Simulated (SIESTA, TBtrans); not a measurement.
## Transport through 17 atomic layers of Ge(001), Ge-terminated, between Pd(100) leads (relaxed at zero bias, lead layers held)

Which level of theory is enough for the transmission of 17 atomic layers of Ge(001), Ge-terminated, between Pd(100) leads (relaxed at zero bias, lead layers held)? The current runs along the third cell vector; the first and last atoms are layers of the leads.

Program: SIESTA 5.4.2 and TBtrans 5.4.2. Level of theory: PBE, numerical atomic orbitals (DZP), PseudoDojo norm-conserving files converted to PSML; other levels are named step by step, in the first sound run; inputs show where later runs differ. Results are calculated unless marked as measured.

Report form: the programs' logs are mostly left out.

In doubt: a PseudoDojo file used here is known to give poor structures and forces, which bears on pressures, cells, forces and phonons.

## 1. The structure

The cell holds 43 atoms: 26 Pd and 17 Ge. Cell: a = 3.940 Å, b = 3.940 Å, c = 50.961 Å, α = 90.0°, β = 90.0°, γ = 90.0°. Regions: left electrode layer, 8 atoms (8 Pd); scattering region, 27 atoms (10 Pd and 17 Ge); right electrode layer, 8 atoms (8 Pd). The structure's axis is c.

## 2. Relaxation with the leads held

The cell was put together by a script, and a conductance hangs on how the channel binds, so the channel relaxes first, in a cell of fixed length. The input lists the atoms that are held; the electrode layers are among them, since they must match the electrode run.

RELAX.fdf

```
SystemLabel RELAX
NumberOfAtoms 43
NumberOfSpecies 2
%block ChemicalSpeciesLabel
  1 46 Pd
  2 32 Ge
%endblock ChemicalSpeciesLabel
LatticeConstant 1.0 Ang
%block LatticeVectors
  3.940000 0.000000 0.000000
  0.000000 3.940000 0.000000
  0.000000 0.000000 50.961237
%endblock LatticeVectors
AtomicCoordinatesFormat Ang
%block AtomicCoordinatesAndAtomicSpecies
  0.000000 0.000000 0.985000 1
  1.970000 1.970000 0.985000 1
  1.970000 0.000000 2.955000 1
  0.000000 1.970000 2.955000 1
  0.000000 0.000000 4.925000 1
  1.970000 1.970000 4.925000 1
  1.970000 0.000000 6.895000 1
  0.000000 1.970000 6.895000 1
  0.000000 0.000000 8.865000 1
  1.970000 1.970000 8.865000 1
  1.970000 0.000000 10.835000 1
  0.000000 1.970000 10.835000 1
  0.000000 0.000000 12.637221 2
  1.970000 0.000000 14.119521 2
  1.970000 1.970000 15.601820 2
  0.000000 1.970000 17.084120 2
  0.000000 0.000000 18.566420 2
  1.970000 0.000000 20.048719 2
  1.970000 1.970000 21.531019 2
  0.000000 1.970000 23.013319 2
  0.000000 0.000000 24.495618 2
  1.970000 0.000000 25.977918 2
  1.970000 1.970000 27.460218 2
  0.000000 1.970000 28.942517 2
  0.000000 0.000000 30.424817 2
  1.970000 0.000000 31.907117 2
  1.970000 1.970000 33.389416 2
  0.000000 1.970000 34.871716 2
  0.000000 0.000000 36.354016 2
  1.970000 0.000000 38.156237 1
  0.000000 1.970000 38.156237 1
  0.000000 0.000000 40.126237 1
  1.970000 1.970000 40.126237 1
  1.970000 0.000000 42.096237 1
  0.000000 1.970000 42.096237 1
  0.000000 0.000000 44.066237 1
  1.970000 1.970000 44.066237 1
  1.970000 0.000000 46.036237 1
  0.000000 1.970000 46.036237 1
  0.000000 0.000000 48.006237 1
  1.970000 1.970000 48.006237 1
  1.970000 0.000000 49.976237 1
  0.000000 1.970000 49.976237 1
%endblock AtomicCoordinatesAndAtomicSpecies
XC.Functional GGA
XC.Authors PBE
PAO.BasisSize DZP
PAO.EnergyShift 0.01 Ry
PAO.SplitNorm 0.15
Mesh.Cutoff 200 Ry
ElectronicTemperature 1200 K
Spin non-polarized
MaxSCFIterations 100
SCF.MustConverge false
SCF.DM.Tolerance 0.001
SCF.H.Tolerance 0.01 eV
SCF.Mixer.Method Pulay
SCF.Mixer.Weight 0.1
SCF.Mixer.History 8
WriteMullikenPop 1
%block kgrid.MonkhorstPack
  4 0 0 0.0
  0 4 0 0.0
  0 0 1 0.0
%endblock kgrid.MonkhorstPack
Diag.ParallelOverK true
MD.TypeOfRun Broyden
MD.Steps 14
MD.MaxForceTol 0.1 eV/Ang
MD.MaxDispl 0.15 Ang
Geometry.Must.Converge false
WriteForces true
WriteMDXmol true
%block Geometry.Constraints
  atom [1 -- 8]
  atom [36 -- 43]
%endblock Geometry.Constraints
```

On the command line:

```sh
$ OMP_NUM_THREADS=1 mpirun -n 4 siesta RELAX.fdf > relax.out
```

Elapsed: 43 min, on 4 MPI ranks of Intel Xeon Platinum 8175M at 2.50GHz (Skylake/Cascade Lake), shared host; peak memory 1.6 GiB.

Relaxation path:

| step | energy less that of the first step (eV) |
| --- | --- |
| 1 | 0.0000 |
| 2 | -0.2136 |
| 3 | -0.5601 |
| 4 | -0.5611 |
| 5 | -0.5817 |
| 6 | -0.5788 |

The atoms that moved most (Å):

| atom | dx | dy | dz | length |
| --- | --- | --- | --- | --- |
| Ge29 | 0.000 | 0.000 | 0.195 | 0.195 |
| Ge13 | 0.000 | 0.000 | -0.193 | 0.193 |
| Pd12 | 0.000 | 0.000 | 0.080 | 0.080 |
| Pd30 | 0.000 | 0.000 | -0.078 | 0.078 |
| Ge16 | 0.000 | 0.000 | 0.031 | 0.031 |
| Ge26 | 0.000 | 0.000 | -0.028 | 0.028 |
| Pd9 | 0.000 | 0.000 | 0.017 | 0.017 |
| Pd32 | 0.000 | 0.000 | -0.015 | 0.015 |

This step gave:

```yaml
free_energy: -137132.4464 eV
fermi_energy: -4.582 eV
orbitals: 800
largest_force_component_on_a_free_atom: 0.06933 eV/Å
geometry_steps: 7
```

The path lists 6 of the run's 7 geometries; the energy of the last one is missing from the table. From the first geometry to the last the energy changes by -0.587 eV.

## 3. Bulk run of the lead

This step: PBE, numerical atomic orbitals (DZP), PseudoDojo norm-conserving files converted to PSML; periodic bulk run (SIESTA 5.4.2).

System of this step: principal layer of the lead. The cell holds 8 atoms: 8 Pd. Cell: a = 3.940 Å, b = 3.940 Å, c = 7.880 Å, α = 90.0°, β = 90.0°, γ = 90.0°. The structure's axis is c.

First the electrode alone: a periodic run of one principal layer, saved for the self-energies. Its Fermi level is the reference for all that follows.

ELEC.fdf

```
SystemLabel ELEC
NumberOfAtoms 8
NumberOfSpecies 2
%block ChemicalSpeciesLabel
  1 46 Pd
  2 32 Ge
%endblock ChemicalSpeciesLabel
LatticeConstant 1.0 Ang
%block LatticeVectors
  3.940000 0.000000 0.000000
  0.000000 3.940000 0.000000
  0.000000 0.000000 7.880000
%endblock LatticeVectors
AtomicCoordinatesFormat Ang
%block AtomicCoordinatesAndAtomicSpecies
  0.000000 0.000000 0.985000 1
  1.970000 1.970000 0.985000 1
  1.970000 0.000000 2.955000 1
  0.000000 1.970000 2.955000 1
  0.000000 0.000000 4.925000 1
  1.970000 1.970000 4.925000 1
  1.970000 0.000000 6.895000 1
  0.000000 1.970000 6.895000 1
%endblock AtomicCoordinatesAndAtomicSpecies
XC.Functional GGA
XC.Authors PBE
PAO.BasisSize DZP
PAO.EnergyShift 0.01 Ry
PAO.SplitNorm 0.15
Mesh.Cutoff 300 Ry
ElectronicTemperature 300 K
Spin non-polarized
MaxSCFIterations 200
SCF.MustConverge true
SCF.DM.Tolerance 0.0001
SCF.H.Tolerance 0.001 eV
SCF.Mixer.Method Pulay
SCF.Mixer.Weight 0.05
SCF.Mixer.History 10
WriteMullikenPop 1
%block kgrid.MonkhorstPack
  8 0 0 0.0
  0 8 0 0.0
  0 0 12 0.0
%endblock kgrid.MonkhorstPack
Diag.ParallelOverK true
TS.HS.Save true
TS.DE.Save true
```

On the command line:

```sh
$ OMP_NUM_THREADS=1 mpirun -n 4 siesta ELEC.fdf > periodic.lead.out
```

Wall time 52 s (4 MPI ranks); peak memory 0.88 GiB.

Numbers from this step:

```
free energy                                    : -29486.8948 eV
Fermi energy                                   : -5.536 eV
orbitals                                       : 152
largest coupling past the next principal layer : 0 eV
```

SIESTA lists orbital radii in bohr. The longest on the lead's atoms, 7.50 bohr, is 3.97 Å, so two such orbitals overlap up to 7.94 Å; the nearest atoms of layers two apart are 10.05 Å apart. The projectors of the pseudopotentials let the Hamiltonian reach a little farther than the overlap.

A principal layer may touch only the next one. The stored Hamiltonian has no element past the next layer.

## 4. The junction at zero bias, case PBE, DZP, periodic

This step: PBE, numerical atomic orbitals (DZP), PseudoDojo norm-conserving files converted to PSML; periodic run of the junction (SIESTA 5.4.2).

System of this step: 17 atomic layers of Ge(001), Ge-terminated, between Pd(100) leads as built, then relaxed. The cell holds 43 atoms: 26 Pd and 17 Ge. Cell: a = 3.940 Å, b = 3.940 Å, c = 50.961 Å, α = 90.0°, β = 90.0°, γ = 90.0°. Regions: left electrode layer, 8 atoms (8 Pd); scattering region, 27 atoms (10 Pd and 17 Ge); right electrode layer, 8 atoms (8 Pd). The structure's axis is c.

The junction runs as a periodic cell, and its Hamiltonian is saved for the transmission.

DEV.fdf

```
SystemLabel DEV
NumberOfAtoms 43
NumberOfSpecies 2
%block ChemicalSpeciesLabel
  1 46 Pd
  2 32 Ge
%endblock ChemicalSpeciesLabel
LatticeConstant 1.0 Ang
%block LatticeVectors
  3.940000 0.000000 0.000000
  0.000000 3.940000 0.000000
  0.000000 0.000000 50.961237
%endblock LatticeVectors
AtomicCoordinatesFormat Ang
%block AtomicCoordinatesAndAtomicSpecies
  0.000000 0.000000 0.985000 1
  1.970000 1.970000 0.985000 1
  1.970000 0.000000 2.955000 1
  0.000000 1.970000 2.955000 1
  0.000000 0.000000 4.925000 1
  1.970000 1.970000 4.925000 1
  1.970000 0.000000 6.895000 1
  0.000000 1.970000 6.895000 1
  0.000000 -0.000000 8.881829 1
  1.970000 1.970000 8.863488 1
  1.970000 0.000000 10.832276 1
  0.000000 1.970000 10.915145 1
  0.000000 -0.000000 12.444053 2
  1.970000 0.000000 14.133366 2
  1.970000 1.970000 15.612464 2
  -0.000000 1.970000 17.114908 2
  0.000000 -0.000000 18.579608 2
  1.970000 0.000000 20.059058 2
  1.970000 1.970000 21.531969 2
  0.000000 1.970000 23.013082 2
  -0.000000 0.000000 24.493968 2
  1.970000 0.000000 25.975061 2
  1.970000 1.970000 27.457620 2
  -0.000000 1.970000 28.932294 2
  0.000000 0.000000 30.413368 2
  1.970000 -0.000000 31.878955 2
  1.970000 1.970000 33.382077 2
  0.000000 1.970000 34.862058 2
  -0.000000 0.000000 36.549122 2
  1.970000 -0.000000 38.078367 1
  0.000000 1.970000 38.158437 1
  0.000000 0.000000 40.111428 1
  1.970000 1.970000 40.129855 1
  1.970000 -0.000000 42.101596 1
  -0.000000 1.970000 42.086547 1
  0.000000 0.000000 44.066237 1
  1.970000 1.970000 44.066237 1
  1.970000 0.000000 46.036237 1
  0.000000 1.970000 46.036237 1
  0.000000 0.000000 48.006237 1
  1.970000 1.970000 48.006237 1
  1.970000 0.000000 49.976237 1
  0.000000 1.970000 49.976237 1
%endblock AtomicCoordinatesAndAtomicSpecies
XC.Functional GGA
XC.Authors PBE
PAO.BasisSize DZP
PAO.EnergyShift 0.01 Ry
PAO.SplitNorm 0.15
Mesh.Cutoff 300 Ry
ElectronicTemperature 300 K
Spin non-polarized
MaxSCFIterations 200
SCF.MustConverge true
SCF.DM.Tolerance 0.0001
SCF.H.Tolerance 0.001 eV
SCF.Mixer.Method Pulay
SCF.Mixer.Weight 0.05
SCF.Mixer.History 10
WriteMullikenPop 1
%block kgrid.MonkhorstPack
  8 0 0 0.0
  0 8 0 0.0
  0 0 2 0.0
%endblock kgrid.MonkhorstPack
%block TS.Elecs
  Left
  Right
%endblock TS.Elecs
%block TS.Elec.Left
  HS ELEC.TSHS
  DM-init bulk
  chemical-potential Left
  semi-inf-direction -A3
  electrode-position 1
  bulk true
  Eta 0.0001 eV
  Out-of-core false
  tbt.Out-of-core false
%endblock TS.Elec.Left
%block TS.Elec.Right
  HS ELEC.TSHS
  DM-init bulk
  chemical-potential Right
  semi-inf-direction +A3
  electrode-position end -1
  bulk true
  Eta 0.0001 eV
  Out-of-core false
  tbt.Out-of-core false
%endblock TS.Elec.Right
%block TS.ChemPots
  Left
  Right
%endblock TS.ChemPots
%block TS.ChemPot.Left
  mu V/2
  contour.eq
    begin
      C-Left
      T-Left
    end
%endblock TS.ChemPot.Left
%block TS.Contour.C-Left
  part circle
  from -110.0 eV + V/2 to -10 kT + V/2
  points 40
  method g-legendre
%endblock TS.Contour.C-Left
%block TS.Contour.T-Left
  part tail
  from prev to inf
  points 10
  method g-fermi
%endblock TS.Contour.T-Left
%block TS.ChemPot.Right
  mu -V/2
  contour.eq
    begin
      C-Right
      T-Right
    end
%endblock TS.ChemPot.Right
%block TS.Contour.C-Right
  part circle
  from -110.0 eV - V/2 to -10 kT - V/2
  points 40
  method g-legendre
%endblock TS.Contour.C-Right
%block TS.Contour.T-Right
  part tail
  from prev to inf
  points 10
  method g-fermi
%endblock TS.Contour.T-Right
TS.Elecs.Neglect.Principal true
TS.Contours.Eq.Pole 2.5 eV
%block TS.Contours.nEq
  neq
%endblock TS.Contours.nEq
%block TS.Contour.nEq.neq
  part line
  from -|V|/2 - 5 kT to |V|/2 + 5 kT
  delta 0.02 eV
  method mid-rule
%endblock TS.Contour.nEq.neq
Diag.ParallelOverK true
SaveElectrostaticPotential true
DM.UseSaveDM true
SolutionMethod diagon
TS.HS.Save true
```

On the command line:

```sh
$ OMP_NUM_THREADS=1 mpirun -n 4 siesta DEV.fdf > periodic.scf0.out
```

Run time: 45 min. Hardware: 4 MPI ranks; peak memory 2 GiB.

This step gave:

```yaml
free_energy: -137132.0581 eV
fermi_energy: -4.674 eV
orbitals: 800
lead_step: 0.01172 eV
```

This run is periodic; the leads' self-energies come in only at the next step. Counted from each run's Fermi level, the end layer's on-site energies lie 0.012 eV from those of the bulk electrode, a small step on average. The largest force on an atom between the electrode layers is 0.38 eV/Å.

## 5. Transmission at zero bias, case PBE, DZP, periodic

This step: PBE, numerical atomic orbitals (DZP), PseudoDojo norm-conserving files converted to PSML; Hamiltonian of the periodic cell between leads' self-energies (TBtrans 5.4.2).

T(E) comes from the Green function of the saved Hamiltonian with both leads attached, energy by energy.

TBT.fdf

```
TS.Voltage 0 eV
TBT.HS DEV.TSHS
%block TBT.k
  14 0 0 0.0
  0 14 0 0.0
  0 0 1 0.0
%endblock TBT.k
%block TBT.Contour.line
  from -1.02 eV to 1.02 eV
  delta 0.04 eV
  method mid-rule
%endblock TBT.Contour.line
TBT.T.Bulk true
TBT.DOS.Gf true
TBT.T.Eig 0
TBT.Elecs.Eta 0.0001 eV
%include DEV.fdf
```

On the command line:

```sh
$ OMP_NUM_THREADS=1 mpirun -n 4 tbtrans TBT.fdf > periodic.tbt0.out
```

The job ended after 16 min (4 MPI ranks; peak memory 0.28 GiB).

This step gave:

| Property | Result |
| --- | --- |
| transmission at the Fermi level | 0.06920 |
| open channels of the lead | 3.163 |
| conductance | 0.05999 G₀ |
| conductance per area | 2.99e13 S/m² |

One spin. Table of transmission by energy, zero at the Fermi level:

energy (eV), transmission and a bar from the least value:
```
   -1.000      0.230 ##############################
   -0.920      0.213 ###########################
   -0.800      0.218 ############################
   -0.720      0.180 ######################
   -0.640      0.206 ##########################
   -0.600      0.173 #####################
   -0.520      0.112 ############
   -0.440      0.081 ########
   -0.320      0.064 #####
   -0.240      0.052 ####
   -0.160      0.047 ###
   -0.040      0.062 #####
    0.000      0.069 ######
    0.040      0.048 ###
    0.160      0.055 ####
    0.200      0.080 ########
    0.240      0.040 ##
    0.320      0.027 
    0.440      0.035 #
    0.520      0.079 ########
    0.600      0.072 #######
    0.720      0.101 ###########
    0.800      0.136 ################
    0.920      0.165 ####################
    1.000      0.233 ##############################
```

At the mean Fermi level; k in fractions of b1, b2. Transmission by k, the first 40 of 100 rows:

| k1 | k2 | weight | t |
| --- | --- | --- | --- |
| -0.4286 | 0 | 0.0102 | 0.1359 |
| -0.3571 | 0 | 0.0102 | 0.07255 |
| -0.2857 | 0 | 0.0102 | 0.02637 |
| -0.2143 | 0 | 0.0102 | 0.02413 |
| -0.1429 | 0 | 0.0102 | 0.2584 |
| -0.07143 | 0 | 0.0102 | 0.4015 |
| 0 | 0 | 0.005102 | 1.567 |
| 0.5 | 0 | 0.005102 | 0.0865 |
| -0.4286 | 0.07143 | 0.0102 | 0.04648 |
| -0.3571 | 0.07143 | 0.0102 | 0.01754 |
| -0.2857 | 0.07143 | 0.0102 | 0.03178 |
| -0.2143 | 0.07143 | 0.0102 | 0.0451 |
| -0.1429 | 0.07143 | 0.0102 | 0.5347 |
| -0.07143 | 0.07143 | 0.0102 | 0.7329 |
| 0 | 0.07143 | 0.0102 | 0.3889 |
| 0.07143 | 0.07143 | 0.0102 | 0.7329 |
| 0.1429 | 0.07143 | 0.0102 | 0.5347 |
| 0.2143 | 0.07143 | 0.0102 | 0.0451 |
| 0.2857 | 0.07143 | 0.0102 | 0.03178 |
| 0.3571 | 0.07143 | 0.0102 | 0.01754 |
| 0.4286 | 0.07143 | 0.0102 | 0.04648 |
| 0.5 | 0.07143 | 0.0102 | 0.01986 |
| -0.4286 | 0.1429 | 0.0102 | 1.71e-4 |
| -0.3571 | 0.1429 | 0.0102 | 2.74e-5 |
| -0.2857 | 0.1429 | 0.0102 | 7.10e-4 |
| -0.2143 | 0.1429 | 0.0102 | 0.00906 |
| -0.1429 | 0.1429 | 0.0102 | 0.02176 |
| -0.07143 | 0.1429 | 0.0102 | 0.4552 |
| 0 | 0.1429 | 0.0102 | 0.2555 |
| 0.07143 | 0.1429 | 0.0102 | 0.4552 |
| 0.1429 | 0.1429 | 0.0102 | 0.02176 |
| 0.2143 | 0.1429 | 0.0102 | 0.00906 |
| 0.2857 | 0.1429 | 0.0102 | 7.10e-4 |
| 0.3571 | 0.1429 | 0.0102 | 2.74e-5 |
| 0.4286 | 0.1429 | 0.0102 | 1.71e-4 |
| 0.5 | 0.1429 | 0.0102 | 4.94e-5 |
| -0.4286 | 0.2143 | 0.0102 | 4.54e-7 |
| -0.3571 | 0.2143 | 0.0102 | 6.88e-6 |
| -0.2857 | 0.2143 | 0.0102 | 9.76e-5 |
| -0.2143 | 0.2143 | 0.0102 | 3.20e-4 |

Mulliken DOS an atom, one spin over height of the atomic layer and energy from the Fermi level.

Values in states/eV, 12 rows by 16 columns, each cell a mean:
```
2.0 0.1 0.1 0.1 0.1 0.1 0.1 0.1 0.1 0.1 0.1 0.1 0.1 0.1 0.1 0.1
2.1 0.1 0.1 0.1 0.0 0.0 0.0 0.0 0.0 0.0 0.0 0.1 0.1 0.2 0.2 0.1
2.2 0.1 0.1 0.1 0.0 0.0 0.0 0.0 0.0 0.0 0.0 0.1 0.1 0.1 0.2 0.1
2.1 0.1 0.1 0.1 0.0 0.0 0.0 0.0 0.0 0.0 0.0 0.0 0.1 0.1 0.2 0.1
4.1 0.1 0.1 0.1 0.0 0.0 0.0 0.0 0.0 0.0 0.0 0.1 0.1 0.1 0.3 0.4
4.2 0.1 0.2 0.1 0.1 0.0 0.0 0.0 0.0 0.0 0.0 0.1 0.2 0.2 0.4 0.9
7.3 0.1 0.2 0.1 0.1 0.1 0.1 0.1 0.0 0.1 0.1 0.1 0.1 0.2 0.8 1.6
5.7 0.2 0.2 0.1 0.1 0.1 0.1 0.1 0.1 0.1 0.1 0.1 0.1 0.2 0.9 1.4
3.7 0.2 0.2 0.1 0.1 0.0 0.0 0.0 0.0 0.0 0.1 0.1 0.1 0.2 0.9 1.1
2.7 0.3 0.2 0.1 0.1 0.1 0.1 0.1 0.1 0.1 0.1 0.1 0.2 0.2 0.9 0.9
2.1 0.3 0.2 0.2 0.1 0.1 0.1 0.1 0.1 0.1 0.2 0.2 0.2 0.2 0.9 0.9
1.6 0.4 0.2 0.1 0.1 0.1 0.1 0.1 0.1 0.1 0.1 0.1 0.2 0.2 0.9 0.9
```
Columns: height of the atomic layer (Å) from 8.87 to 42.1 (not evenly spaced); rows upwards: energy from the Fermi level (eV) from -1 to 1.

One spin. Open channels of the lead against energy, zero at the Fermi level:

energy (eV), open channels of the lead and a bar from the least value:
```
   -1.000       4.45 ###########################
   -0.960       4.53 ############################
   -0.880       4.36 ##########################
   -0.840       4.28 ##########################
   -0.800       4.30 ##########################
   -0.720       4.36 ##########################
   -0.680       4.30 ##########################
   -0.640       4.51 ############################
   -0.560       4.42 ###########################
   -0.520       4.45 ###########################
   -0.440       4.55 ############################
   -0.400       4.77 ##############################
   -0.360       4.65 #############################
   -0.280       4.79 ##############################
   -0.240       4.61 ############################
   -0.200       4.65 #############################
   -0.120       4.61 ############################
   -0.080       4.26 ##########################
   -0.040       3.65 #####################
    0.000       3.16 ################
    0.040       2.69 #############
    0.080       2.27 #########
    0.120       1.98 #######
    0.200       1.68 ####
    0.240       1.47 ##
    0.280       1.19 
    0.360       1.19 
    0.400       1.23 
    0.440       1.31 #
    0.520       1.31 #
    0.560       1.29 #
    0.640       1.33 #
    0.680       1.33 #
    0.720       1.33 #
    0.800       1.33 #
    0.840       1.41 ##
    0.880       1.45 ##
    0.960       1.45 ##
    1.000       1.45 ##
```

One spin; device region. The density of states, device by energy, zero at the Fermi level; read off at these points:

energy (eV), density of states, device (states/eV) and a bar from the least value:
```
   -1.000       12.1 ####
   -0.920       13.4 #####
   -0.880       11.9 ####
   -0.800       15.1 ######
   -0.720       14.1 ######
   -0.640       14.5 ######
   -0.600       14.7 ######
   -0.520       15.8 #######
   -0.440       16.8 ########
   -0.360       22.0 ############
   -0.320       33.1 #####################
   -0.240       18.8 #########
   -0.160       28.8 #################
   -0.120       44.4 ##############################
   -0.040       20.0 ##########
    0.000       15.5 #######
    0.040       15.4 #######
    0.120       15.8 #######
    0.160       16.2 #######
    0.240       17.3 ########
    0.320        9.1 ##
    0.360        7.9 #
    0.440        7.1 
    0.520        7.8 #
    0.600        8.1 #
    0.640        7.5 
    0.720        7.8 #
    0.800        7.4 
    0.880        7.1 
    0.920        7.2 
    1.000        7.8 #
```

The conductance is 0.0600 G0. That is a thermal mean; T at the Fermi level itself gives 0.0692 G0, and T(E) is not smooth near it. The layers next to the electrodes carry up to 22 times the density of states of their neighbours, as a mean over the energy window, which a clean join to the bulk electrodes would not give, so these densities of states aren't the junction's own. In two junctions of this kind that were run again with their own Hamiltonian in the electrode layers, the excess vanished and the conductance moved by 4 and 5 % (one of them with a smaller broadening too); single k-points can move more. By hand: With G0 = 2e²/h = 77.48 µS, G = 0.0600 × 77.48 µS = 4.65 µS, a resistance of 215 kΩ a cell. Per area that is a resistance of 0.0334 Ω µm².

(Part 1 of 2 ends here.)

[Logs are printed without paths, hosts, clocks, repeated set-up lines and the standing remarks that a program may print on its own settings, such as how far it seeks lower states.]

[Hosts, paths, dates, database ids (printed as entryN), source tags and the programs' standing remarks are cut or masked in the printed files.]
